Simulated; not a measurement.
**One crystal, many levels of theory: SnSSe/SnSSe (1T multilayer)**

Aim: the gap of SnSSe/SnSSe (1T multilayer) at several levels of theory on one structure, with the time that each takes.

Main program and level: unnamed code; density functionals, hybrids and G0W0, plane waves, PAW.

## (1) The starting structure

The cell holds 6 atoms: 2 Sn, 2 S and 2 Se. Cell: a = 3.754 Å, b = 3.754 Å, c = 41.200 Å, α = 90.0°, β = 90.0°, γ = 120.0°. Regions: layer 1 (SnSSe), 3 atoms (1 Sn, 1 S and 1 Se); layer 2 (SnSSe), 3 atoms (1 Sn, 1 S and 1 Se). Vacuum lies along c.

The structure was relaxed with PBE-D3(BJ). At the settings of the band run the largest force is still 0.10 eV/Å. The runs that relaxed it are not among those shown. The Coulomb interaction is cut off across the vacuum.

The logs state that the PAW files were generated under PBE.

## (2) PBE on the 6×6×1 mesh

Levels along a band path and on the mesh show where this functional puts the band edges.

This step: DFT, PBE, plane waves, PAW; PAW set soft_1.

input.yaml reads:

```yaml
crystal:
  lattice:
    - [3.7538107982, 0.0, 0.0]
    - [-1.8769053991, 3.2508955122, 0.0]
    - [0.0, 0.0, 41.2]
  atoms:
    - { symbol: Sn, position: [0.0, 0.0, 0.4302469674] }
    - { symbol: S, position: [0.3333333333, 0.6666666667, 0.4656831609] }
    - { symbol: Se, position: [0.6666666667, 0.3333333333, 0.391043092] }
    - { symbol: Sn, position: [0.0, 0.0, 0.5735173922] }
    - { symbol: S, position: [0.3333333333, 0.6666666667, 0.608956908] }
    - { symbol: Se, position: [0.6666666667, 0.3333333333, 0.5343560143] }
  periodic: [true, true, false]
kpoints:
  mp_grid: { grid: [6, 6, 1] }
  band_path:
    path:
      - [0, 0, 0]
      - [0.5, 0, 0]
      - [0.3333333333333, 0.3333333333333, 0]
      - [0, 0, 0]
    npoints: 10
hamiltonian:
  xc: pbe
  pseudopotentials: { kind: paw, paw: { folder: soft_1 } }
scf:
  occupations: { method: fermi_dirac, width: 0.02 }
  n_extra_bands: 6
output:
  eigenvalues: true
  forces: true
  stress: true
  write_density: true
  write_potential: true
  elf: true
  volumetric_format: npy
```

On the command line:

```bash
$ dft run input.yaml --threads 4 --pin off --max-ram 17510MiB --backend cpu --events-out ev --progress --plain --runs-dir out
```

Numbers of over 12 decimals in the logs are rounded to 6 here.

Log:

```text
scf.n_extra_bands = 6 over 36 filled bands (N_el = 72.0): the run solves 42 bands
Engine: dft, aarch64-unknown-linux-gnu
Pseudopotentials: kind: paw
Pseudopotential: Sn, paw, valence charge 14, recommended cutoff 420 eV (normal), soft_1/Sn.paw
Pseudopotential: S, paw, valence charge 6, recommended cutoff 420 eV (normal), soft_1/S.paw
Pseudopotential: Se, paw, valence charge 16, recommended cutoff 420 eV (normal), soft_1/Se.paw
Functional definition: PBE
  parameter kappa = 0.804
  parameter beta = 0.066725
  exchange = pbe_x(kappa = kappa, mu = beta*pi^2/3)
  correlation = pbe_c(beta = beta)
Crystal: 6 atoms, lattice volume = 502.774 Å³
Basis set: ecut = 420 eV, 9893 PW (Γ), exchange–correlation on 54×54×576 points (8 copies of the dense FFT grid, shifted against one another)
Bands: 42, of which v1, the nominal top of the filled ones, is band 36 counted from 1 (35 counted from 0)
Symmetry: 6 space group operations
Space group: P3m1 (ITA 156), of the structure as read, at distance tolerance 8.0e-5 Å
k-points: 7 of 36 (time reversal used)
Non-local potential: Sn, projectors of the file, l = 0: 2, l = 1: 2, l = 2: 2, l = 3: 1
Non-local potential: S, projectors of the file, l = 0: 2, l = 1: 2, l = 2: 1
Non-local potential: Se, projectors of the file, l = 0: 2, l = 1: 2, l = 2: 3, l = 3: 1
PAW form: soft (Blöchl's): semilocal exchange-correlation on the pseudo side does not see the compensation charge
PAW one-centre angular grid: Sn, 590 points (default); XC on 64 Gauss nodes
PAW one-centre angular grid: S, 110 points (default); XC on 64 Gauss nodes
PAW one-centre angular grid: Se, 590 points (default); XC on 64 Gauss nodes
Initial density: superposition of atomic densities (neutral atoms: chi_scale 0, normalization atom)
Initial wavefunctions: pseudopotential atomic-orbital guess
Functional: x = pbe(κ = 0.804, μ = 0.219515), c = pbe(β = 0.066725)
SCF iter   1: F=—  HF=-24793.673367 eV  |F-HF|=—  |Δ(HF+E_count)|=         —  Δρ=1.91e-2  dr2=2.99e0  ethr=3.10e-3  ⟨swp⟩=17.9  Hψ=1951  notcnv=0
preconditioner: auto → Resta (q_TF=auto, 1.973 Å⁻¹)  ε∞=1.6  [insulator: Δε(μ)=1.154 eV  Ē_g=14.886 eV  σ=0.020 eV  W_gap=1.00  n_scr=54 (ndim 8)  ℏωp=11.9 eV  f_vac=0.694  D(μ)=0.00/eV (n_scr^D=0)  ε∞_Penn≈1.6  vacuum switching on, ρ_ref=1.6e-2 e/Å³]
SCF iter   2: F=—  HF=-24792.982345 eV  |F-HF|=—  |Δ(HF+E_count)|=   6.91e-1  Δρ=8.70e-3  dr2=1.19e0  ethr=3.10e-3  ⟨swp⟩=4.3  Hψ=586  notcnv=0  defer=13
SCF iter   3: F=—  HF=-24793.263719 eV  |F-HF|=—  |Δ(HF+E_count)|=   2.81e-1  Δρ=9.04e-3  dr2=1.34e1  ethr=1.66e-3  ⟨swp⟩=4.4  Hψ=506  notcnv=0  defer=11  recentre
SCF iter   4: F=—  HF=-24792.914597 eV  |F-HF|=—  |Δ(HF+E_count)|=   3.49e-1  Δρ=4.96e-3  dr2=4.68e-1  ethr=1.66e-3  ⟨swp⟩=4.6  Hψ=755  notcnv=0  defer=8
SCF iter   5: F=—  HF=-24792.887650 eV  |F-HF|=—  |Δ(HF+E_count)|=   2.69e-2  Δρ=2.13e-3  dr2=1.31e-1  ethr=6.50e-4  ⟨swp⟩=3.6  Hψ=428  notcnv=0  defer=9
SCF iter   6: F=—  HF=-24792.880212 eV  |F-HF|=—  |Δ(HF+E_count)|=   7.44e-3  Δρ=1.16e-3  dr2=4.10e-2  ethr=1.82e-4  ⟨swp⟩=3.0  Hψ=439  notcnv=0  defer=13
SCF iter   7: F=—  HF=-24792.876009 eV  |F-HF|=—  |Δ(HF+E_count)|=   4.20e-3  Δρ=3.90e-4  dr2=1.29e-3  ethr=5.69e-5  ⟨swp⟩=4.3  Hψ=435  notcnv=0  defer=13
SCF iter   8: F=—  HF=-24792.876056 eV  |F-HF|=—  |Δ(HF+E_count)|=   4.65e-5  Δρ=1.82e-4  dr2=1.12e-3  ethr=1.79e-6  ⟨swp⟩=3.7  Hψ=648  notcnv=0  defer=12
SCF iter   9: F=—  HF=-24792.875908 eV  |F-HF|=—  |Δ(HF+E_count)|=   1.48e-4  Δρ=6.48e-5  dr2=1.37e-4  ethr=1.55e-6  ⟨swp⟩=2.4  Hψ=390  notcnv=0  defer=11
SCF iter  10: F=—  HF=-24792.875900 eV  |F-HF|=—  |Δ(HF+E_count)|=   7.91e-6  Δρ=2.59e-5  dr2=8.22e-6  ethr=1.90e-7  ⟨swp⟩=2.9  Hψ=462  notcnv=0  defer=11
SCF iter  11: F=—  HF=-24792.875987 eV  |F-HF|=—  |Δ(HF+E_count)|=   8.71e-5  Δρ=1.75e-5  dr2=4.04e-6  ethr=1.14e-8  ⟨swp⟩=3.0  Hψ=582  notcnv=0  defer=11
SCF iter  12: F=—  HF=-24792.875986 eV  |F-HF|=—  |Δ(HF+E_count)|=   6.99e-7  Δρ=7.98e-6  dr2=1.33e-6  ethr=5.61e-9  ⟨swp⟩=2.6  Hψ=423  notcnv=0  defer=11
SCF iter  13: F=-24792.875986 eV  HF=-24792.875986 eV  |F-HF|=1.92e-8  |Δ(HF+E_count)|=   1.70e-7  Δρ=2.18e-6  dr2=4.42e-8  ethr=1.39e-10  ⟨swp⟩=26.1  Hψ=3333  notcnv=0
SCF 1 converged in 13 iterations: F = -24792.875986 eV  dr2 = 4.42e-8
[...]
NSCF: frozen V_eff on 31 k-points
SCF converged after 13 iterations
Free energy (F): -24792.875986 eV
Harris-Foulkes:  -24792.875986 eV  (|F-HF|=1.92e-8)
Internal energy: -24792.875986 eV  (E = F + TS)
E sigma→0 (E₀):  -24792.875986 eV
Fermi energy:    -5.711692 eV
--- Per-component energies (eV) ---
  E_band       = -1960.816655
  E_kinetic    = 768.238153
  E_local      = -262858.029156  (includes V_loc(G=0)·N_el)
  E_nonlocal   = -349.527177
  E_hartree    = 131015.875745
  E_xc         = -597.539453
  E_vxc        = -504.085726  (∫ρ·V_xc dr)
  E_paw        = -14220.596728  (= ΣΔE_a)
  E_vpaw       = -1049.136288  (= ΣTr[D̂ρ^β])
  E_aug_tail   = -0.000163  (compensation charges beyond the density's cutoff)
  E_ewald      = 121448.702794
  E_smearing   = -0.000000  (= −TS)
  E_closure    = -0.000000  (closes the sum)
  Σ components = -24792.875986   (vs F -24792.875986, Δ=0.00e0)
--- Forces (eV/Å), atoms counted from 1 ---
  atom   1  Sn    -0.00000000    -0.00000000    -0.06157628
  atom   2  S      0.00000000     0.00000000    -0.02361267
  atom   3  Se    -0.00000000    -0.00000000    -0.09621806
  atom   4  Sn     0.00000000    -0.00000000     0.07094405
  atom   5  S      0.00000000     0.00000000     0.08072700
  atom   6  Se     0.00000000    -0.00000000     0.02972924
  max |Σ_I F_I| component: 6.72e-6 eV/Å
--- 2D stress c σ (N/m, compression-positive) ---
        2.382541       0.000000       0.000000
        0.000000       2.382541       0.000000
        0.000000       0.000000       0.000000
  P = ½ c Tr σ = 2.3825 N/m
--- Band table (eV; the first three rows and the last of 7) ---
  k-point 0: bands = [... 32 lower, -6.2835, -6.2835, -6.1163, -6.1163, -4.6999, -3.9077, -2.9820, -2.7161, ... 2 higher]
  k-point 1: bands = [... 32 lower, -7.3092, -6.5491, -6.3871, -6.1636, -4.0117, -3.6982, -2.2188, -1.8500 (-1.8500°), ... 2 higher]
  k-point 2: bands = [... 32 lower, -7.2343, -6.7281, -6.6599, -6.3711, -4.8778, -4.4979, -1.9829, -1.6683, ... 2 higher]
  k-point 6: bands = [... 32 lower, -7.5737, -7.4116, -6.8465, -6.7221, -4.5350, -3.8688, -1.1267, -1.0187, ... 2 higher]
  ° read free of the cell's end (the report's vacuum.weakly_bound_levels)
```

Elapsed: 17 s, on 4 threads of Arm Neoverse V1, shared host; peak memory 1 GiB; 66 s of CPU time.

Numbers from this step:

```yaml
filled_bands: 36
gap: 0.8119 eV
valence_top_at: k = (0.050, 0.000, 0.000)
conduction_bottom_at: M
least_direct_gap: 1.180 eV
cell_height: 41.2 Å
thickness_between_outer_atoms: 8.978 Å
ionisation_potential_top_face: 6.382 eV
electron_affinity_top_face: 5.570 eV
```

Over mesh and path the gap is 0.812 eV, from k = (0.050, 0.000, 0.000) to k = (0.500, 0.000, 0.000). The least direct gap found is 1.180 eV, at k = (0.500, 0.000, 0.000).

## (3) PBE+SOC on the 6×6×1 mesh

This run has two-component orbitals with spin-orbit coupling.

This step: DFT, PBE with spin-orbit coupling, plane waves, PAW; PAW set soft_1.

input.yaml, as its differences from that of step 2:

```diff
@@ -17,13 +17,16 @@
     path:
-      - [0, 0, 0]
-      - [0.5, 0, 0]
-      - [0.3333333333333, 0.3333333333333, 0]
-      - [0, 0, 0]
-    npoints: 10
+      - [0.0, 0.0, 0.0]
+      - [0.5, 0.0, 0.0]
+      - [0.3333333333, 0.3333333333, 0.0]
+      - [0.05, 0.0, 0.0]
+    npoints: 1
 hamiltonian:
   xc: pbe
-  pseudopotentials: { kind: paw, paw: { folder: soft_1 } }
+  pseudopotentials: { kind: paw_fr, paw: { folder: soft_1 } }
 scf:
   occupations: { method: fermi_dirac, width: 0.02 }
-  n_extra_bands: 6
+  n_extra_bands: 12
+magnetization:
+  noncollinear: true
+  spin_orbit: true
 output:
@@ -32,5 +35 @@
   stress: true
-  write_density: true
-  write_potential: true
-  elf: true
-  volumetric_format: npy
```

Log:

```text
[...]
non-collinear run that drives no moment, with spin-orbit: no starting moment large enough to seed its density (crystal.atoms[].spin), no starting occupations that ask for one, no magnetisation constraint and no magnetic field, so the semilocal B_xc is pinned to zero
Crystal: 6 atoms, lattice volume = 502.774 Å³
Basis set: ecut = 420 eV, 9893 PW (Γ), exchange–correlation on 54×54×576 points (8 copies of the dense FFT grid, shifted against one another)
Bands: 84, of which v1, the nominal top of the filled ones, is band 72 counted from 1 (71 counted from 0)
Symmetry: 6 space group operations + 6 with time reversal
[...]
k-points: 7 of 36 (time reversal used)
Projection manifold: j_resolved (fully-relativistic pseudo-atomic orbitals)
[...]
atom   3  Se    -0.00000000    -0.00000000    -0.09991510
  atom   4  Sn     0.00000000    -0.00000000     0.07696089
  atom   5  S      0.00000000     0.00000000     0.07802004
  atom   6  Se     0.00000000    -0.00000000     0.02628507
  max |Σ_I F_I| component: 2.16e-5 eV/Å
--- 2D stress c σ (N/m, compression-positive) ---
        2.382688       0.000000       0.000000
        0.000000       2.382688       0.000000
        0.000000       0.000000       0.000000
  P = ½ c Tr σ = 2.3827 N/m
--- Band table (eV; the first three rows and the last of 7) ---
  k-point 0: bands = [... 68 lower, -6.1412, -6.1412, -5.9741, -5.9741, -4.6884, -4.6884, -3.8957, -3.8957, ... 8 higher]
  k-point 1: bands = [... 68 lower, -6.3744, -6.3679, -6.1510, -6.1329, -4.0323, -3.9869, -3.7185, -3.6665, ... 8 higher]
  k-point 2: bands = [... 68 lower, -6.6503, -6.6416, -6.3539, -6.3519, -4.8888, -4.8552, -4.5075, -4.4751, ... 8 higher]
  k-point 6: bands = [... 68 lower, -6.9155, -6.7981, -6.7190, -6.6981, -4.5640, -4.4967, -3.9008, -3.8246, ... 8 higher]
  ° read free of the cell's end (the report's vacuum.weakly_bound_levels)
[key lines of the parts left out:]
SCF converged after 11 iterations
Magnetization: |M| = 0.0000 μB,  M = (+0.0000, +0.0000, +0.0000) μB
Free energy (F): -24797.493342 eV
Fermi energy:    -5.645678 eV
```

Run time: 62 s. Hardware: 4 threads; peak memory 3.1 GiB.

Numbers from this step:

* gap: 0.6787 eV
* valence top at: Γ
* conduction bottom at: M
* least direct gap: 1.179 eV
* cell height: 41.2 Å
* thickness between outer atoms: 8.978 Å
* ionisation potential (top face): 6.245 eV
* electron affinity (top face): 5.566 eV

Over mesh and listed points the gap is 0.679 eV, from k = Γ to k = (0.500, 0.000, 0.000). The least direct gap found is 1.179 eV, at k = (0.500, 0.000, 0.000). PBE+SOC against PBE: 0.679 − 0.812 = −0.133 eV. Mesh, set of files and cutoff are the same, but the valence top lies at another k point, so this need not be the shift of one pair of states. The spin-orbit run sees mesh and listed points alone, so its gap is an upper bound: the coupling can move an edge off these points, the more so as this crystal has no centre of inversion, and the change over the zone, its sign included where it is small, is not known.

(Part 1 of 2 ends here.)

[Paths, hosts, dates, memory and timing lines, banners, echoed tables and standing remarks are left out of the program output.]

[Logs are printed without paths, hosts, clocks, repeated set-up lines and the standing remarks that a program may print on its own settings, such as how far it seeks lower states.]

[Runs of the session that timed out or met a known fault of the program may be left out.]

[Cells called generated may have been cut or substituted from an entry of the Crystallography Open Database or the Materials Project.]

[Hosts, paths, dates, database ids (printed as entryN), source tags and the programs' standing remarks are cut or masked in the printed files.]
